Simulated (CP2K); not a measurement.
**Inner-shell spectrum of 4-mercaptopyridine**

Where do the core excitations of 4-mercaptopyridine lie (C K edge), and which settings decide that?

Main program and level: CP2K 2026.2; linear-response TDDFT with core-valence separation, all-electron GAPW.

Most raw output is cut from this account.

### Step 1. Set-up

Bond lengths: S1–C2 1.779 Å, C2–C3 1.392 Å, C3–C4 1.384 Å, C4–N5 1.350 Å, N5–C6 1.350 Å, C2–C7 1.392 Å, C6–C7 1.385 Å, S1–H8 1.341 Å, C3–H9 1.084 Å, C4–H10 1.086 Å, C6–H11 1.086 Å, C7–H12 1.084 Å. Angles: S1–C2–C3 119.8°, S1–C2–C7 120.8°, C3–C2–C7 119.4°, C2–S1–H8 96.8°, C2–C3–C4 118.2°, C2–C3–H9 121.7°, C4–C3–H9 120.1°, C3–C4–N5 123.8°, C3–C4–H10 121.0°, N5–C4–H10 115.2°, C4–N5–C6 116.8°, N5–C6–C7 123.8°, N5–C6–H11 115.2°, C7–C6–H11 121.0°.

### Step 2. Geometry

The start structure is a rough guess, built from the bonding pattern.

run.inp reads:

```
&GLOBAL
  PROJECT mol
  RUN_TYPE GEO_OPT
  PRINT_LEVEL LOW
  PREFERRED_DIAG_LIBRARY SCALAPACK
&END GLOBAL
&MOTION
  &GEO_OPT
    OPTIMIZER BFGS
    MAX_ITER 60
    MAX_FORCE 6.0E-4
    MAX_DR 6.0E-3
    RMS_DR 3.0E-3
  &END GEO_OPT
&END MOTION
&FORCE_EVAL
  &DFT
    BASIS_SET_FILE_NAME BASIS_MOLOPT_UZH
    POTENTIAL_FILE_NAME POTENTIAL_UZH
    CHARGE 0
    &MGRID
      CUTOFF 320
      REL_CUTOFF 40
    &END MGRID
    &SCF
      EPS_SCF 1.0E-6
      MAX_SCF 60
    &END SCF
    &XC
      &XC_FUNCTIONAL PBE
      &END XC_FUNCTIONAL
    &END XC
  &END DFT
  &SUBSYS
    &CELL
      ABC 13 13 13
      PERIODIC XYZ
    &END CELL
    &TOPOLOGY
      &CENTER_COORDINATES
      &END CENTER_COORDINATES
    &END TOPOLOGY
    &COORD
      S     2.498400   -0.679800    0.554600
      C     0.799700   -0.270100    0.220700
      C    -0.153900   -1.281300    0.141800
      C    -1.466700   -0.923400   -0.112500
      N    -1.876600    0.351100   -0.285300
      C    -0.932500    1.311300   -0.194500
      C     0.405100    1.054900    0.055300
      H     3.045600    0.234300   -0.259900
      H     0.110300   -2.324800    0.273400
      H    -2.247500   -1.675200   -0.185500
      H    -1.291900    2.327500   -0.330600
      H     1.110100    1.875500    0.122500
    &END COORD
    &KIND S
      BASIS_SET TZV2P-MOLOPT-PBE-GTH-q6
      POTENTIAL GTH-PBE-q6
    &END KIND
    &KIND C
      BASIS_SET TZV2P-MOLOPT-PBE-GTH-q4
      POTENTIAL GTH-PBE-q4
    &END KIND
    &KIND N
      BASIS_SET TZV2P-MOLOPT-PBE-GTH-q5
      POTENTIAL GTH-PBE-q5
    &END KIND
    &KIND H
      BASIS_SET TZV2P-MOLOPT-PBE-GTH-q1
      POTENTIAL GTH-PBE-q1
    &END KIND
  &END SUBSYS
&END FORCE_EVAL
```

Command:

```bash
OMP_NUM_THREADS=2 cp2k.psmp -i run.inp -o run.out
```

It took 7.9 min on 2 threads of Arm Neoverse V1, shared host; peak memory 1.2 GiB; 13 min of CPU time.

The optimisation converged. Bond lengths (Å): S1–C2 1.761, C2–C3 1.404, C2–C7 1.403, C3–C4 1.394, C4–N5 1.345, N5–C6 1.345, C6–C7 1.396, S–H 1.351, C–H 1.090 to 1.093.

### Step 3. C K edge, PBEh(45%), aug-cc-pVDZ

One atom of each bonding pattern is excited: C2 (bonded to 2 C and S), C3 (bonded to 2 C and H) and C4 (bonded to C, N and H). In this conformer some atoms with the same bonds differ in their surroundings; their lines aren't computed.

run.inp reads:

```
&GLOBAL
  PROJECT mol
  RUN_TYPE ENERGY
  PRINT_LEVEL LOW
  PREFERRED_DIAG_LIBRARY SCALAPACK
&END GLOBAL
&FORCE_EVAL
  &DFT
    BASIS_SET_FILE_NAME EMSL_BASIS_SETS
    POTENTIAL_FILE_NAME POTENTIAL
    AUTO_BASIS RI_XAS MEDIUM
    CHARGE 0
    &MGRID
      CUTOFF 300
      REL_CUTOFF 50
      NGRIDS 5
    &END MGRID
    &QS
      METHOD GAPW
    &END QS
    &POISSON
      PERIODIC NONE
      PSOLVER WAVELET
    &END POISSON
    &SCF
      SCF_GUESS ATOMIC
      EPS_SCF 1.0E-07
      MAX_SCF 60
    &END SCF
    &XC
      &XC_FUNCTIONAL
        &HYB_GGA_XC_PBEH
          _BETA 0.45
        &END HYB_GGA_XC_PBEH
      &END XC_FUNCTIONAL
      &HF
        FRACTION 0.45
        &MEMORY
          MAX_MEMORY 4800
        &END MEMORY
      &END HF
    &END XC
    &XAS_TDP
      &DONOR_STATES
        DEFINE_EXCITED BY_INDEX
        ATOM_LIST 2 3 4
        STATE_TYPES 1s 1s 1s
        N_SEARCH 11
        LOCALIZE
      &END DONOR_STATES
      TAMM_DANCOFF T
      N_EXCITED 30
      GRID C 150 200
      &KERNEL
        RI_REGION 3
        &XC_FUNCTIONAL
          &HYB_GGA_XC_PBEH
            _BETA 0.45
          &END HYB_GGA_XC_PBEH
        &END XC_FUNCTIONAL
        &EXACT_EXCHANGE
          FRACTION 0.45
        &END EXACT_EXCHANGE
      &END KERNEL
    &END XAS_TDP
    &LOCALIZE
    &END LOCALIZE
  &END DFT
  &SUBSYS
    &CELL
      ABC 14 14 14
      PERIODIC NONE
    &END CELL
    &TOPOLOGY
      &CENTER_COORDINATES
      &END CENTER_COORDINATES
    &END TOPOLOGY
    &COORD
      S     2.513033   -0.799336    0.266220
      C     0.833988   -0.299468    0.087603
      C    -0.159510   -1.291240    0.111599
      C    -1.493569   -0.908672   -0.023551
      N    -1.907388    0.361867   -0.174502
      C    -0.942253    1.298887   -0.196540
      C     0.422602    1.031497   -0.075234
      H     3.049851    0.438187    0.197640
      H     0.098130   -2.342831    0.236130
      H    -2.278215   -1.668749   -0.006553
      H    -1.280009    2.331377   -0.317967
      H     1.143341    1.848481   -0.104844
    &END COORD
    &KIND S
      BASIS_SET aug-cc-pVDZ
      POTENTIAL ALL
    &END KIND
    &KIND C
      BASIS_SET aug-cc-pVDZ
      POTENTIAL ALL
    &END KIND
    &KIND N
      BASIS_SET aug-cc-pVDZ
      POTENTIAL ALL
    &END KIND
    &KIND H
      BASIS_SET aug-cc-pVDZ
      POTENTIAL ALL
    &END KIND
  &END SUBSYS
&END FORCE_EVAL
```

Wall time 2 min (2 threads); peak memory 2.6 GiB; 3.5 min of CPU time.

210 basis functions. The leading line of an atom is its first one with 35 % of the strongest within 2.5 eV of its lowest line over the strength cut. The first lines with a strength over 0.0015, states within 0.01 eV together:

```csv
atom,energy (eV),states,"strength, one atom"
C2 (bonded to 2 C and S),282.14,1,0.0586
,284.63,2,0.0334
,285.96,1,0.0045
,287.69,1,0.0020
,288.23,1,0.0032
,288.36,1,0.0017
,288.56,1,0.0026
C3 (bonded to 2 C and H),281.54,1,0.0482
,284.26,1,0.0112
,285.17,1,0.0032
,286.18,1,0.0015
,286.25,1,0.0053
,286.98,1,0.0031
,287.32,1,0.0060
"C4 (bonded to C, N and H)",281.71,1,0.0570
,285.29,1,0.0107
,285.98,1,0.0021
,286.81,1,0.0039
,286.96,1,0.0042
,287.90,1,0.0038
,288.11,1,0.0054
```

On this uncorrected scale the thresholds (GW2X ionisation energy less its shift, from the run below) lie at C2 287.9, C3 286.5 and C4 287.2 eV; lines above them are discretised continuum.

Broadened with Gaussians of full width 0.5 eV, alike atoms added (oscillator strength per eV; rows of zeros left out):

```csv
E (eV),sum,C2,C3,C4
281.00,0.004,0.000,0.004,0.000
281.25,0.047,0.000,0.036,0.011
281.50,0.157,0.001,0.089,0.067
281.75,0.179,0.020,0.055,0.105
282.00,0.137,0.087,0.009,0.042
282.25,0.101,0.097,0.000,0.004
282.50,0.027,0.027,0.000,0.000
282.75,0.002,0.002,0.000,0.000
283.00,0.001,0.000,0.000,0.000
283.75,0.002,0.000,0.001,0.001
284.00,0.011,0.001,0.010,0.001
284.25,0.034,0.013,0.021,0.000
284.50,0.063,0.052,0.011,0.000
284.75,0.056,0.053,0.002,0.001
285.00,0.026,0.014,0.005,0.008
285.25,0.027,0.001,0.007,0.020
285.50,0.018,0.001,0.005,0.013
285.75,0.013,0.005,0.004,0.004
286.00,0.021,0.008,0.009,0.004
286.25,0.020,0.003,0.015,0.002
286.50,0.013,0.000,0.008,0.004
286.75,0.019,0.000,0.005,0.013
287.00,0.027,0.000,0.012,0.015
287.25,0.026,0.001,0.018,0.007
287.50,0.022,0.004,0.014,0.004
287.75,0.027,0.006,0.011,0.010
288.00,0.040,0.006,0.015,0.018
288.25,0.040,0.011,0.014,0.016
288.50,0.038,0.010,0.010,0.018
288.75,0.036,0.006,0.007,0.023
289.00,0.035,0.010,0.009,0.016
289.25,0.045,0.021,0.012,0.011
289.50,0.036,0.016,0.010,0.009
289.75,0.035,0.012,0.011,0.013
290.00,0.044,0.020,0.011,0.012
```

### Step 4. GW2X correction, C K edge

Changed: GW2X switched on. The orbitals of the earlier run with this functional and basis are copied in, so most of the SCF is skipped.

run.inp: that of step 3 with these lines changed.

```diff
@@ -25,3 +25,3 @@
     &SCF
-      SCF_GUESS ATOMIC
+      SCF_GUESS RESTART
       EPS_SCF 1.0E-07
@@ -64,2 +64,4 @@
       &END KERNEL
+      &GW2X
+      &END GW2X
     &END XAS_TDP
```

It took 51 s on 2 threads; peak memory 2.7 GiB.

The closing ENERGY line (-644.238 Ha) differs from the SCF total energy (-646.126 Ha); it is printed after the GW2X step and isn't used here.

Against PBEh(45%) in aug-cc-pVDZ, the leading lines move by +5.17 eV (C2, to 287.31), +5.62 eV (C3, to 287.16) and +5.75 eV (C4, to 287.46).

```csv
atom,GW2X shift (eV),core ionisation energy (eV),leading line (eV),term value (eV)
C2,5.16,293.02,287.31,5.71
C3,5.62,292.15,287.16,4.99
C4,5.76,292.97,287.46,5.51
```

### Step 5. Another basis, C K edge

Changed: basis from aug-cc-pVDZ to aug-pc-1.

run.inp: that of step 3 with these lines changed.

```diff
@@ -92,3 +92,3 @@
     &KIND S
-      BASIS_SET aug-cc-pVDZ
+      BASIS_SET aug-pc-1
       POTENTIAL ALL
@@ -96,3 +96,3 @@
     &KIND C
-      BASIS_SET aug-cc-pVDZ
+      BASIS_SET aug-pc-1
       POTENTIAL ALL
@@ -100,3 +100,3 @@
     &KIND N
-      BASIS_SET aug-cc-pVDZ
+      BASIS_SET aug-pc-1
       POTENTIAL ALL
@@ -104,3 +104,3 @@
     &KIND H
-      BASIS_SET aug-cc-pVDZ
+      BASIS_SET aug-pc-1
       POTENTIAL ALL
```

Run time: 2 min. Hardware: 2 threads; peak memory 2.6 GiB; 3.5 min of CPU time.

Against PBEh(45%) in aug-cc-pVDZ, the leading lines move by -0.26 eV (C2, to 281.88), -0.24 eV (C3, to 281.30) and -0.26 eV (C4, to 281.45); the strength of C2's goes from 0.0586 to 0.0611.

```csv
atom,energy (eV),states,"strength, one atom"
C2 (bonded to 2 C and S),281.88,1,0.0611
,284.34,1,0.0341
,285.69,1,0.0047
,287.34,1,0.0020
C3 (bonded to 2 C and H),281.30,1,0.0505
,284.00,1,0.0114
,284.92,1,0.0032
,285.82,1,0.0041
"C4 (bonded to C, N and H)",281.45,1,0.0598
,285.03,1,0.0108
,285.71,1,0.0021
,286.51,2,0.0070
```

### Step 6. A changed run, C K edge

In this try the input is made faulty on purpose, to show what that does.

run.inp: that of step 3 with these lines changed.

```diff
@@ -92,3 +92,3 @@
     &KIND S
-      BASIS_SET aug-cc-pVDZ
+      BASIS_SET 3-21G*
       POTENTIAL ALL
@@ -96,3 +96,3 @@
     &KIND C
-      BASIS_SET aug-cc-pVDZ
+      BASIS_SET 3-21G*
       POTENTIAL ALL
@@ -100,3 +100,3 @@
     &KIND N
-      BASIS_SET aug-cc-pVDZ
+      BASIS_SET 3-21G*
       POTENTIAL ALL
@@ -104,3 +104,3 @@
     &KIND H
-      BASIS_SET aug-cc-pVDZ
+      BASIS_SET 3-21G*
       POTENTIAL ALL
```

The job ended after 47 s (2 threads; peak memory 1.6 GiB).

The input has a fault: the basis is far too small. Against PBEh(45%) in aug-cc-pVDZ, the leading lines move by -1.22 eV (C2, to 280.92), -1.34 eV (C3, to 280.20) and -1.29 eV (C4, to 280.42); the strength of C2's goes from 0.0586 to 0.0556. The next line of C2 over the strength cut lies 2.40 eV higher, against 2.49.

```csv
atom,energy (eV),states,"strength, one atom"
C2 (bonded to 2 C and S),280.92,1,0.0556
,283.32,1,0.0317
,285.53,1,0.0082
,288.11,1,0.0072
C3 (bonded to 2 C and H),280.20,1,0.0475
,283.54,1,0.0077
,285.13,1,0.0120
,286.04,1,0.0126
"C4 (bonded to C, N and H)",280.42,1,0.0539
,285.01,1,0.0032
,285.89,1,0.0209
,286.92,1,0.0186
```

### Step 7. The C K edge level by level

```csv
level,exact exchange (%),C2 (eV),C3 (eV),C4 (eV)
PBEh(45%),45,282.14,281.54,281.71
PBEh(45%) + GW2X,45,287.31,287.16,287.46
```

Leading lines.

### Step 8. What came out

| Property | Result |
| --- | --- |
| C 1s ionisation energy, PBEh(45%) + GW2X | C2 293.02, C3 292.15 and C4 292.97 eV |
| C K edge, leading lines, PBEh(45%) + GW2X | C2 287.31 eV, C3 287.16 eV and C4 287.46 eV |

What this shows: At PBEh(45%) + GW2X the leading lines run from C3 (bonded to 2 C and H) to C4 (bonded to C, N and H) over 0.30 eV. Not shown: PBE at the C K edge, which gave a spurious low root or one that runs against the share of exact exchange. Lines are vertical, at one geometry, with no vibrational structure. GW2X ionisation energies and lines can be off by 1 to 2 eV either way, and a good line position may hide errors that cancel. Atoms with the same bonds but other surroundings in this conformer are left out. These values hold no scalar relativity, about 0.1 eV for C 1s. Rydberg lines, and the discretised continuum above threshold, depend on the basis and the box.

[Logs are printed without paths, hosts, clocks, repeated set-up lines and the standing remarks that a program may print on its own settings, such as how far it seeks lower states.]

[Hosts, paths, dates, database ids (printed as entryN), source tags and the programs' standing remarks are cut or masked in the printed files.]
